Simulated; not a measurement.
# Cl on Mo(110): change of the work function, part 3 of 4

Aim: the work function of Mo(110) at several coverages of Cl (hollow site), and the dipole that each adsorbate carries.

Plane-wave DFT, PBE, built-in PAW.

So far, work function, upper face (eV): step 2 (the clean slab) 4.60; step 3 (37 atoms, coverage 0.111 ML, cell 3x3) 4.52.

## (4) The covered slab, k-mesh 6×6×1, coverage 0.25 ML

System of this step: Cl/Mo(110). The cell holds 17 atoms: 16 Mo and 1 Cl. Cell: a = 5.456 Å, b = 5.456 Å, c = 26.782 Å, α = 90.0°, β = 90.0°, γ = 70.5°. Vacuum lies along c.

Another coverage, to see how the dipoles act on each other as their distance changes.

input.yaml reads:

```yaml
crystal:
  lattice:
    - [4.4547727214, -3.15, 0.0]
    - [4.4547727214, 3.15, 0.0]
    - [0.0, 0.0, 26.7815443453]
  atoms:
    - { symbol: Mo, position: [0.0, 0.0, 0.3360523159] }
    - { symbol: Mo, position: [0.25, 0.25, 0.4192210209] }
    - { symbol: Mo, position: [0.0, 0.0, 0.5032199017] }
    - { symbol: Mo, position: [0.25, 0.25, 0.5833553754] }
    - { symbol: Mo, position: [0.0, 0.5, 0.3360523159] }
    - { symbol: Mo, position: [0.25, 0.75, 0.4192210209] }
    - { symbol: Mo, position: [0.0, 0.5, 0.5032199017] }
    - { symbol: Mo, position: [0.25, 0.75, 0.5833553754] }
    - { symbol: Mo, position: [0.5, 0.0, 0.3360523159] }
    - { symbol: Mo, position: [0.75, 0.25, 0.4192210209] }
    - { symbol: Mo, position: [0.5, 0.0, 0.5032199017] }
    - { symbol: Mo, position: [0.75, 0.25, 0.5833553754] }
    - { symbol: Mo, position: [0.5, 0.5, 0.3360523159] }
    - { symbol: Mo, position: [0.75, 0.75, 0.4192210209] }
    - { symbol: Mo, position: [0.5, 0.5, 0.5032199017] }
    - { symbol: Mo, position: [0.75, 0.75, 0.5833553754] }
    - { symbol: Cl, position: [0.42, 0.42, 0.6639476841] }
kpoints:
  mp_grid: { grid: [6, 6, 1] }
hamiltonian:
  xc: pbe
scf:
  occupations: { method: fermi_dirac, width: 0.1 }
  convergence: { dr2_threshold: 1.0e-08 }
efield:
  axis: 3
  dipole_correction: true
  ramp_position: 0.97
  ramp_width: 0.06
relax:
  f_tol: 0.02
  max_steps: 60
  constraints: [{ sites: [0, 1, 4, 5, 8, 9, 12, 13] }]
output:
  dos: { projected: true, e_range: [-8, 4] }
  write_potential: true
  write_density: true
  volumetric_format: npy
  elf: true
```

Started as:

```sh
$ dft run input.yaml --threads 4 --pin off --max-ram 16384MiB --backend cpu --events-out ev --progress --plain --runs-dir out
```

Numbers of over 12 decimals in the logs are rounded to 6 here.

Log:

```text
[...]
Crystal: 17 atoms, lattice volume = 751.626 Å³
Basis set: ecut = 420 eV, 14697 PW (Γ), exchange–correlation on 80×80×360 points (8 copies of the dense FFT grid, shifted against one another)
Bands: 139, of which v1, the nominal top of the filled ones, is band 116 counted from 1 (115 counted from 0)
Symmetry: 2 space group operations
[...]
k-points: 13 of 36 (time reversal used)
[...]
SCF iter   1: F=—  HF=-80368.731934 eV  |F-HF|=—  |Δ(HF+E_count)|=         —  Δρ=3.99e-3  dr2=8.66e-1  ethr=1.77e-3  p=0.028 e·Å  D=6.73e-3 V/Å  ΔV_dip=-0.18 eV  dr2_dipole=1.39e-1  V_vac-E_F(+/−)=4.62/4.80 eV  ⟨swp⟩=9.2  Hψ=8966  notcnv=0
[...]
SCF iter  10: F=-80368.712704 eV  HF=-80368.712704 eV  |F-HF|=1.04e-8  |Δ(HF+E_count)|=   2.73e-8  Δρ=4.33e-7  dr2=2.75e-9  ethr=4.33e-12  p=-0.025 e·Å  D=-6.13e-3 V/Å  ΔV_dip=0.16 eV  dr2_dipole=3.54e-10  V_vac-E_F(+/−)=4.82/4.65 eV  ⟨swp⟩=11.2  Hψ=12988  notcnv=0
SCF 1 converged in 10 iterations: F = -80368.712704 eV  dr2 = 2.75e-9
[...]
relax step   1: F+E_penalty+E_count = -80368.71270372 eV  Δ(F+E_penalty+E_count) = +0.000e0 eV  max|allowed force component| = 1.018e0 eV/Å  Δτ_max = 0.0000 Å  (10 SCF iters, accepted)
[...]
SCF iter  10: F=-80368.832972 eV  HF=-80368.832972 eV  |F-HF|=1.70e-8  |Δ(HF+E_count)|=   2.75e-8  Δρ=6.00e-7  dr2=3.47e-9  ethr=4.33e-12  p=0.022 e·Å  D=5.26e-3 V/Å  ΔV_dip=-0.14 eV  dr2_dipole=1.74e-10  V_vac-E_F(+/−)=4.51/4.65 eV  ⟨swp⟩=11.8  Hψ=14126  notcnv=0
SCF 2 converged in 10 iterations: F = -80368.832972 eV  dr2 = 3.47e-9
relax step   2: F+E_penalty+E_count = -80368.83297212 eV  Δ(F+E_penalty+E_count) = -1.203e-1 eV  max|allowed force component| = 5.478e-1 eV/Å  Δτ_max = 0.1556 Å  (10 SCF iters, accepted)
SCF iter   1: F=—  HF=-80368.916980 eV  |F-HF|=—  |Δ(HF+E_count)|=         —  Δρ=3.94e-3  dr2=2.15e-1  ethr=3.58e-4  p=0.022 e·Å  D=5.26e-3 V/Å  ΔV_dip=-0.14 eV  dr2_dipole=5.70e-2  V_vac-E_F(+/−)=4.50/4.64 eV  ⟨swp⟩=5.0  Hψ=3620  notcnv=0
[...]
SCF iter   9: F=-80368.898934 eV  HF=-80368.898934 eV  |F-HF|=1.37e-8  |Δ(HF+E_count)|=   6.73e-8  Δρ=6.11e-7  dr2=6.22e-9  ethr=4.33e-12  p=0.033 e·Å  D=8.03e-3 V/Å  ΔV_dip=-0.22 eV  dr2_dipole=1.19e-10  V_vac-E_F(+/−)=4.44/4.66 eV  ⟨swp⟩=9.1  Hψ=15160  notcnv=0
SCF 3 converged in 9 iterations: F = -80368.898934 eV  dr2 = 6.22e-9
relax step   3: F+E_penalty+E_count = -80368.89893390 eV  Δ(F+E_penalty+E_count) = -6.596e-2 eV  max|allowed force component| = 2.366e-1 eV/Å  Δτ_max = 0.0674 Å  (9 SCF iters, accepted)
[...]
relax step   4: F+E_penalty+E_count = -80368.90479656 eV  Δ(F+E_penalty+E_count) = -5.863e-3 eV  max|allowed force component| = 7.943e-2 eV/Å  Δτ_max = 0.0162 Å  (8 SCF iters, accepted)
[...]
relax step   5: F+E_penalty+E_count = -80368.90544789 eV  Δ(F+E_penalty+E_count) = -6.513e-4 eV  max|allowed force component| = 3.287e-2 eV/Å  Δτ_max = 0.0082 Å  (7 SCF iters, accepted)
SCF iter   1: F=—  HF=-80368.905581 eV  |F-HF|=—  |Δ(HF+E_count)|=         —  Δρ=2.39e-4  dr2=8.63e-4  ethr=2.06e-6  p=0.032 e·Å  D=7.67e-3 V/Å  ΔV_dip=-0.21 eV  dr2_dipole=1.11e-4  V_vac-E_F(+/−)=4.45/4.66 eV  ⟨swp⟩=2.0  Hψ=2889  notcnv=0
[...]
SCF iter   7: F=-80368.905583 eV  HF=-80368.905583 eV  |F-HF|=4.95e-9  |Δ(HF+E_count)|=   2.28e-8  Δρ=3.54e-7  dr2=1.06e-9  ethr=4.33e-12  p=0.032 e·Å  D=7.71e-3 V/Å  ΔV_dip=-0.21 eV  dr2_dipole=9.76e-13  V_vac-E_F(+/−)=4.45/4.66 eV  ⟨swp⟩=10.2  Hψ=12628  notcnv=0
SCF 6 converged in 7 iterations: F = -80368.905583 eV  dr2 = 1.06e-9
relax step   6: F+E_penalty+E_count = -80368.90558297 eV  Δ(F+E_penalty+E_count) = -1.351e-4 eV  max|allowed force component| = 4.760e-3 eV/Å  Δτ_max = 0.0058 Å  (7 SCF iters, accepted)
[...]
SCF converged after 7 iterations
Free energy (F): -80368.905583 eV
[...]
Internal energy: -80368.447491 eV  (E = F + TS)
E sigma→0 (E₀):  -80368.676537 eV
Entropy (-TS):   -0.458092 eV (-26.947 meV/atom)
Fermi energy:    4.363336 eV
Dipole field:    D = 0.007713 V/Å  (p = 0.032036 e·Å, saw-weighted, corrected)
Work function:   Φ+ = 4.4496 eV   Φ− = 4.6562 eV
[...]
--- Forces (eV/Å), atoms counted from 1 ---
  atom   1  Mo     0.01034157     0.00000000     0.48595990
  atom   2  Mo     0.09017384     0.00000000    -0.59489419
  atom   3  Mo     0.00165048     0.00000000    -0.00475961
  atom   4  Mo     0.00221878     0.00000000    -0.00197401
  atom   5  Mo     0.01096454    -0.03237684     0.55523993
  atom   6  Mo    -0.01805431     0.02897060    -0.39861943
  atom   7  Mo     0.00096897    -0.00176360     0.00311176
  atom   8  Mo     0.00040414     0.00122822     0.00128292
  atom   9  Mo     0.01096454     0.03237684     0.55523993
  atom  10  Mo    -0.01805431    -0.02897060    -0.39861943
  atom  11  Mo     0.00096897     0.00176360     0.00311176
  atom  12  Mo     0.00040414    -0.00122822     0.00128292
  atom  13  Mo    -0.03663034     0.00000000     0.41846396
  atom  14  Mo    -0.05110670     0.00000000    -0.62262127
  atom  15  Mo    -0.00354904     0.00000000     0.00131915
  atom  16  Mo     0.00099834     0.00000000    -0.00351964
  atom  17  Cl    -0.00266472     0.00000000     0.00000422
  max |Σ_I F_I| component: 8.88e-6 eV/Å
--- Band table (eV; the first three rows and the last of 13) ---
  k-point 0: bands = [... 112 lower, 4.9628, 5.0851, 5.2695, 5.2787, 5.4112, 5.5099, 5.5220, 5.5323, ... 19 higher]
  k-point 1: bands = [... 112 lower, 4.7634, 4.8298, 4.9979, 5.0280, 5.0924, 5.2837, 5.3606, 5.3961, ... 19 higher]
  k-point 2: bands = [... 112 lower, 3.9768, 4.0784, 4.2389, 4.4203, 4.6645, 4.8380, 4.9340, 5.1168, ... 19 higher]
  k-point 12: bands = [... 112 lower, 3.6369, 3.6491, 3.6744, 3.6974, 3.7725, 3.8404, 3.9660, 4.1692, ... 19 higher]
--- Relaxed structure (6 steps of the walk, 6 accepted, 0 SCFs on fresh bases) ---
  F+E_penalty+E_count = -80368.90558297 eV   max|allowed force component| = 4.760e-3 eV/Å
  atoms:
    - { symbol: Mo, position: [0.0, 0.0, 0.3360523159] }
    - { symbol: Mo, position: [0.25, 0.25, 0.4192210209] }
    - { symbol: Mo, position: [0.00241101, 0.00241101, 0.501755] }
    - { symbol: Mo, position: [0.237759, 0.237759, 0.585508] }
    - { symbol: Mo, position: [0.0, 0.5, 0.3360523159] }
    - { symbol: Mo, position: [0.25, 0.75, 0.4192210209] }
    - { symbol: Mo, position: [0.00144664, 0.499699, 0.503822] }
    - { symbol: Mo, position: [0.257321, 0.751450, 0.584745] }
    - { symbol: Mo, position: [0.5, 0.0, 0.3360523159] }
    - { symbol: Mo, position: [0.75, 0.25, 0.4192210209] }
    - { symbol: Mo, position: [0.499699, 0.00144664, 0.503822] }
    - { symbol: Mo, position: [0.751450, 0.257321, 0.584745] }
    - { symbol: Mo, position: [0.5, 0.5, 0.3360523159] }
    - { symbol: Mo, position: [0.75, 0.75, 0.4192210209] }
    - { symbol: Mo, position: [0.499431, 0.499431, 0.503174] }
    - { symbol: Mo, position: [0.757991, 0.757991, 0.581794] }
    - { symbol: Cl, position: [0.418058, 0.418058, 0.656811] }
```

Run time: 4.4 min. Hardware: 4 threads of Arm Neoverse V1, shared host; peak memory 2.9 GiB; 17 min of CPU time.

Step by step:

```tsv
step	energy less that of the first step (eV)	largest force component (eV/Å)
1	0.0000	1.0184
2	-0.1203	0.5478
3	-0.1862	0.2366
4	-0.1921	0.0794
5	-0.1927	0.0329
6	-0.1929	0.0048
```

The run keeps the 2 symmetry operations that it works with, so distortions that break them were not tested.

The atoms that moved most (Å):

```tsv
atom	dx	dy	dz	length
Cl17	-0.017	0.000	-0.191	0.192
Mo4	-0.109	0.000	0.058	0.123
Mo16	0.071	0.000	-0.042	0.083
Mo12	0.039	0.018	0.037	0.057
Mo8	0.039	-0.018	0.037	0.057
Mo3	0.021	0.000	-0.039	0.045
Mo11	0.005	0.006	0.016	0.018
Mo7	0.005	-0.006	0.016	0.018
```

The relaxed structure:

```cif
data_structure
_symmetry_space_group_name_H-M 'P 1'
_symmetry_Int_Tables_number 1
_cell_length_a 5.4560
_cell_length_b 5.4560
_cell_length_c 26.7815
_cell_angle_alpha 90.000
_cell_angle_beta 90.000
_cell_angle_gamma 70.529
_cell_volume 751.63
loop_
_atom_site_label
_atom_site_type_symbol
_atom_site_fract_x
_atom_site_fract_y
_atom_site_fract_z
_atom_site_occupancy
Mo1 Mo 0.00000 0.00000 0.33605 1
Mo2 Mo 0.25000 0.25000 0.41922 1
Mo3 Mo 0.00241 0.00241 0.50175 1
Mo4 Mo 0.23776 0.23776 0.58551 1
Mo5 Mo 0.00000 0.50000 0.33605 1
Mo6 Mo 0.25000 0.75000 0.41922 1
Mo7 Mo 0.00145 0.49970 0.50382 1
Mo8 Mo 0.25732 0.75145 0.58475 1
Mo9 Mo 0.50000 0.00000 0.33605 1
Mo10 Mo 0.75000 0.25000 0.41922 1
Mo11 Mo 0.49970 0.00145 0.50382 1
Mo12 Mo 0.75145 0.25732 0.58475 1
Mo13 Mo 0.50000 0.50000 0.33605 1
Mo14 Mo 0.75000 0.75000 0.41922 1
Mo15 Mo 0.49943 0.49943 0.50317 1
Mo16 Mo 0.75799 0.75799 0.58179 1
Cl17 Cl 0.41806 0.41806 0.65681 1
```

Numbers from this step:

* energy at zero smearing: -80368.6765 eV
* work function, upper face: 4.450 eV
* work function, lower face: 4.656 eV
* dipole along the normal: 0.03204 e·Å
* step between the vacuum levels: -0.2066 eV

The density of states has structure finer than the step of the table below, so its rows give means over 0.2 eV, whole bins alone (the curve runs from -8 to 1.41 eV). Peaks (eV: height): -3.82: 28.9, -3.19: 31.0, -2.92: 31.1, -2.74: 29.8, -2.53: 27.9, -1.65: 27.1, 1.20: 27.2.

Table of density of states by energy, zero at the Fermi level; means over each step:

energy (eV), density of states (states/eV a cell) and a bar:
```
     -7.0        0.0 
     -6.8        0.3 
     -6.6        1.2 #
     -6.4        1.4 ##
     -6.2        3.8 #####
     -6.0        5.6 #######
     -5.8        2.7 ###
     -5.6        9.0 ###########
     -5.4       11.0 #############
     -5.2        3.7 #####
     -5.0        6.4 ########
     -4.8       13.5 #################
     -4.6       15.6 ###################
     -4.4       18.5 #######################
     -4.2       16.8 #####################
     -4.0       17.2 #####################
     -3.8       24.2 ##############################
     -3.6       21.0 ##########################
     -3.4       18.3 ######################
     -3.2       24.0 #############################
     -3.0       23.5 #############################
     -2.8       24.4 ##############################
     -2.6       20.6 #########################
     -2.4       19.9 ########################
     -2.2       21.4 ##########################
     -2.0       19.7 ########################
     -1.8       22.0 ###########################
     -1.6       24.4 ##############################
     -1.4       20.8 ##########################
     -1.2       17.3 #####################
     -1.0       14.9 ##################
     -0.8       13.4 ################
     -0.6       13.0 ################
     -0.4       12.6 ###############
     -0.2       12.9 ################
      0.0       14.0 #################
      0.2       15.9 ###################
      0.4       18.2 ######################
      0.6       20.4 #########################
      0.8       21.1 ##########################
      1.0       23.6 #############################
      1.2       23.7 #############################
```

Projected DOS per atom over height of the atomic layer and energy from the Fermi level. Layers: Mo4 Mo4 Mo4 Mo4 Cl from below.

Ten even steps from '_' (0.0 states/eV) to '@' (4.6 states/eV), each cell a mean:
```
------::__
--::::::__
::....::__
::....::__
::..__::__
::....::__
--....--__
--::::--__
--::::::__
----::::__
::----::__
::::::::__
::--::::__
..----..__
__::::____
________==
________@@
________++
__________
__________
__________
__________
```
Columns: height of the atomic layer (Å) from 9 to 17.6 (not evenly spaced); rows upwards: energy from the Fermi level (eV) from -7.96 to 1.34.

Valence density in the ca plane at fractional y = 0.000, with atoms of Mo within 0.2 Å of it. It is the smooth field of the valence electrons, not physical close to the nuclei.

Ten steps, logarithmic in the rise over the least value, from '0' (0.0 e/Å³) to '9' (6.5 e/Å³), each cell a mean:
```
99974333334799974333322100000000000000000000
78753333333578753333332100000000000000000000
55433334333345543334332100000000000000000000
44333334333334433334432100000000000000000000
55543333333345543334332100000000000000000000
88753333333578864333322100000000000000000000
99974333334699985333322100000000000000000000
99974333334799985333322100000000000000000000
99864333333589974333332100000000000000000000
67643333333457653334432100000000000000000000
44433334333344433344432100000000000000000000
44433334333344433344432100000000000000000000
67643333333467653334332100000000000000000000
99864333334689974333332100000000000000000000
99974333334799984333322100000000000000000000
```
Columns run along c (16.0 Å, from fractional 0.32 to 0.92 of the cell), rows up along a (5.5 Å). Atoms in or near the plane, at fractional coordinates: Mo at (0.34, 0.00), Mo at (0.50, 0.00), Mo at (0.34, 0.50), Mo at (0.50, 0.50).

ELF in the ca plane at fractional y = 0.000, with atoms of Mo within 0.2 Å of it. It is the smooth field of the valence electrons, not physical close to the nuclei.

Ten even steps from '0' (0.00) to '9' (0.72), each cell a mean:
```
98963554553698973454556542100000000000000000
89744543453379843544455532000000000000000000
45335544455334335544555431000000000000000000
44346544456543345544555420000000000000000000
45335544455334434544454310000000000000000000
89744543454379853443444210000000000000000000
98963554553698983454454210000000000000000000
85974654553796794454555310000000000000000000
99953543453499973444455410000000000000000000
67534543454347634544455421000000000000000000
44345544456444346644455531000000000000000000
44345544456434346654455532000000000000000000
67534543454357634654456542100000000000000000
99953544453599963554456542100000000000000000
85974654553895883455566542100000000000000000
```
Columns run along c (16.0 Å, from fractional 0.32 to 0.92 of the cell), rows up along a (5.5 Å). Atoms in or near the plane, at fractional coordinates: Mo at (0.34, 0.00), Mo at (0.50, 0.00), Mo at (0.34, 0.50), Mo at (0.50, 0.50).

Electrostatic potential energy in the ca plane at fractional y = 0.000, with atoms of Mo within 0.2 Å of it. With pseudopotentials it is smooth inside the atoms' cores, unlike the true potential.

Ten even steps from '0' (-69 eV) to '9' (9 eV), each cell a mean:
```
00158999998510048999999999999999999999999999
33479999999743468999999999999999999999999999
77889998999987789999999999999999999999999999
88999998999998899998999999999999999999999999
77889998999987789998999999999999999999999999
32479999999742368999999999999999999999999999
00158999998510037999999999999999999999999999
00048999998500027999999999999999999999999999
10268999999620148999999999999999999999999999
65689999999865679998999999999999999999999999
88899998999988899998899999999999999999999999
88899998999988899998899999999999999999999999
65689999999865579999999999999999999999999999
10268999998620158999999999999999999999999999
00048999998400037999999999999999999999999999
```
Columns run along c (16.0 Å, from fractional 0.32 to 0.92 of the cell; values clipped at the 3rd and 97th percentile), rows up along a (5.5 Å). Atoms in or near the plane, at fractional coordinates: Mo at (0.34, 0.00), Mo at (0.50, 0.00), Mo at (0.34, 0.50), Mo at (0.50, 0.50).

The relaxation took 6 steps and lowered the energy by 0.19 eV; the largest force on the free atoms ends at 0.0048 eV/Å.

By hand: a sheet of dipoles makes a step −p/(ε₀A) in the electron's potential. With e/ε₀ = 180.95 V·Å, p = 0.03204 e·Å and A = 28.07 Å², that is −180.95 × (0.03204) / 28.07 = -0.207 eV, and the two vacuum levels of the run differ by -0.207 eV.

The covered face has 4.45 eV, -0.15 eV against the clean one; the bare back face has moved by -0.04 eV, a measure of how thin the slab is.

(Continued in part 4 of 4.)

[Logs are printed without paths, hosts, clocks, repeated set-up lines and the standing remarks that a program may print on its own settings, such as how far it seeks lower states.]

[Hosts, paths, dates, database ids (printed as entryN), source tags and the programs' standing remarks are cut or masked in the printed files.]

[Maps of the electrostatic potential energy from the program leave out the sawtooth potential of an applied field or a dipole correction, so their vacuum need not be flat; planar profiles and work functions include it.]

[The density of states shown here was stored with 400 of the rows of the run's finer table, so its peaks can read low, often by over a quarter, or be missed, and its means over a window can be off by a tenth or more.]
